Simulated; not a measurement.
Entries from a set of simulations; values are calculated unless marked as measured.

```json
{"subject": "HgGeSb2 (invented, CuAu-ordered zincblende type): relaxation and first checks", "lattice_ang": [[4.4934, 0.0, -0.0], [0.0, 4.4934, 0.0], [-0.0, 0.0, 6.5494]], "atoms": [["Hg", 0.0, 0.0, 0.0], ["Ge", 0.5, 0.5, 0.5], ["Sb", 0.0, 0.5, 0.2586], ["Sb", 0.5, 0.0, 0.7414]], "method": "DFT PBE, scalar-relativistic, plane waves, PAW", "program": "unnamed code", "settings_of_one_run": "cutoff 420 eV, 10×10×8 k-mesh, Gaussian occupations, smearing width 0.1 eV", "cost": "4 runs, 2.5 min in all on 2 threads of Intel Xeon 6975P-C (Granite Rapids), shared host (the runs of this entry)", "notes": "The structure was built from a prototype and need not be the compound’s stable phase. The structure was built on a prototype and is not known to exist; its stability against other structures was not tested.", "results": {"volume_per_atom": "33.1 Å³", "gap_on_the_k_mesh_of_the_ground_state": "0 eV"}}
```

[Launcher and loader lines and one remark on files are left out of these logs.]

[Logs are printed without paths, hosts, clocks, repeated set-up lines and the standing remarks that a program may print on its own settings, such as how far it seeks lower states.]

[Hosts, paths, dates, database ids (printed as entryN), source tags and the programs' standing remarks are cut or masked in the printed files.]
